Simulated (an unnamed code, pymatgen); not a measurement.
# What does Co2BiB2C look like in a diffractometer?

```cif
data_sample
_cell_length_a 3.62051
_cell_length_b 3.62051
_cell_length_c 10.03634
_cell_angle_alpha 90.0000
_cell_angle_beta 90.0000
_cell_angle_gamma 90.0000
_space_group_name_H-M_alt 'I4/mmm'
_space_group_IT_number 139
loop_
_space_group_symop_operation_xyz
  'x,y,z'
  '-x,-y,-z'
  '-y,x,z'
  'y,-x,-z'
  '-x,-y,z'
  'x,y,-z'
  'y,-x,z'
  '-y,x,-z'
  'x,-y,-z'
  '-x,y,z'
  '-y,-x,-z'
  'y,x,z'
  '-x,y,-z'
  'x,-y,z'
  'y,x,-z'
  '-y,-x,z'
  'x+1/2,y+1/2,z+1/2'
  '-x+1/2,-y+1/2,-z+1/2'
  '-y+1/2,x+1/2,z+1/2'
  'y+1/2,-x+1/2,-z+1/2'
  '-x+1/2,-y+1/2,z+1/2'
  'x+1/2,y+1/2,-z+1/2'
  'y+1/2,-x+1/2,z+1/2'
  '-y+1/2,x+1/2,-z+1/2'
  'x+1/2,-y+1/2,-z+1/2'
  '-x+1/2,y+1/2,z+1/2'
  '-y+1/2,-x+1/2,-z+1/2'
  'y+1/2,x+1/2,z+1/2'
  '-x+1/2,y+1/2,-z+1/2'
  'x+1/2,-y+1/2,z+1/2'
  'y+1/2,x+1/2,-z+1/2'
  '-y+1/2,-x+1/2,z+1/2'
loop_
_atom_site_label
_atom_site_type_symbol
_atom_site_fract_x
_atom_site_fract_y
_atom_site_fract_z
_atom_site_occupancy
  Bi1 Bi 0.500000 0.500000 0.000000 1
  Co1 Co 0.500000 0.000000 0.250000 1
  C1 C 0.000000 0.000000 0.000000 1
  B1 B 0.500000 0.500000 0.34770 1
```

The structure is made up (other elements in a known structure type) and was relaxed with DFT (PBEsol) in that symmetry; it need not be stable.

Give the powder pattern for Cu Kα1 X-rays, λ = 1.54056 Å, 2θ from 5° to 90° (the 25 strongest lines; no thermal factor).

| 2θ (°) | d (Å) | I | hkl |
| --- | --- | --- | --- |
| 17.659 | 5.0182 | 11.0 | 002 |
| 26.144 | 3.4057 | 87.1 | 101 |
| 35.021 | 2.5601 | 7.3 | 110 |
| 35.757 | 2.5091 | 31.6 | 004 |
| 36.540 | 2.4571 | 49.2 | 103 |
| 39.483 | 2.2805 | 100.0 | 112 |
| 50.366 | 1.8103 | 27.2 | 200 |
| 50.917 | 1.7920 | 3.2 | 114 |
| 52.052 | 1.7555 | 15.9 | 105 |
| 53.789 | 1.7028 | 3.2 | 202 |
| 57.617 | 1.5985 | 22.2 | 211 |
| 63.295 | 1.4681 | 23.5 | 204 |
| 63.811 | 1.4574 | 20.1 | 213 |
| 66.745 | 1.4003 | 22.7 | 116 |
| 70.597 | 1.3330 | 6.0 | 107 |
| 73.992 | 1.2800 | 8.5 | 220 |
| 75.355 | 1.2602 | 11.3 | 215 |
| 75.758 | 1.2545 | 3.7 | 008 |
| 76.783 | 1.2403 | 1.4 | 222 |
| 77.656 | 1.2285 | 1.8 | 206 |
| 80.011 | 1.1982 | 4.6 | 301 |
| 84.565 | 1.1449 | 1.6 | 310 |
| 84.993 | 1.1402 | 10.5 | 224 |
| 85.457 | 1.1352 | 4.8 | 303 |
| 87.272 | 1.1162 | 20.5 | 312 |

The strongest lines are 112 at 39.48°, 101 at 26.14° and 103 at 36.54°. These are simulated lines (pymatgen; kinematic powder X-ray diffraction, neutral independent atoms without anomalous dispersion, Lorentz-polarisation factor of an unpolarised beam without monochromator).

Intensity goes as |F|² × multiplicity × Lorentz-polarisation factor, with F = Σ f exp(−B s²) × Σ exp 2πi(hx + ky + lz) over the elements, s = sin θ/λ (f in electrons):

| hkl | s (Å⁻¹) | Bi: f·T × phase sum | Co: f·T × phase sum | C: f·T × phase sum | B: f·T × phase sum | abs F | m | LP | I |
| --- | --- | --- | --- | --- | --- | --- | --- | --- | --- |
| 112 | 0.219 | 68.67 × (2.00) | 20.43 × (4.00) | 3.31 × (2.00) | 2.51 × (-1.35) | 222.3 | 8 | 14.9 | 100.0 |
| 116 | 0.357 | 58.33 × (2.00) | 15.93 × (4.00) | 2.12 × (2.00) | 1.77 × (3.43) | 190.7 | 8 | 4.6 | 22.7 |
| 114 | 0.279 | 63.94 × (2.00) | 18.36 × (-4.00) | 2.67 × (2.00) | 2.08 × (-3.09) | 53.4 | 8 | 8.4 | 3.2 |

For 112, |F| is 94 % of what all atoms in phase would give; for 114 it is 25 %.

Run times and hardware (Co2BiB2C), all on 4 threads of Intel Xeon Platinum 8581C at 2.30GHz (Emerald Rapids), shared host:

| program | run | level | atoms | k-mesh | cutoff | wall time |
| --- | --- | --- | --- | --- | --- | --- |
| pymatgen | X-ray powder pattern | – | – | – | – | 1.1 s |
| unnamed code | cell relaxation | PBEsol, spin-polarised | 6 | 10×10×10 | 420 eV | 46 s |

[Logs are printed without paths, hosts, clocks, repeated set-up lines and the standing remarks that a program may print on its own settings, such as how far it seeks lower states.]

[A formula made up here can match a known compound.]
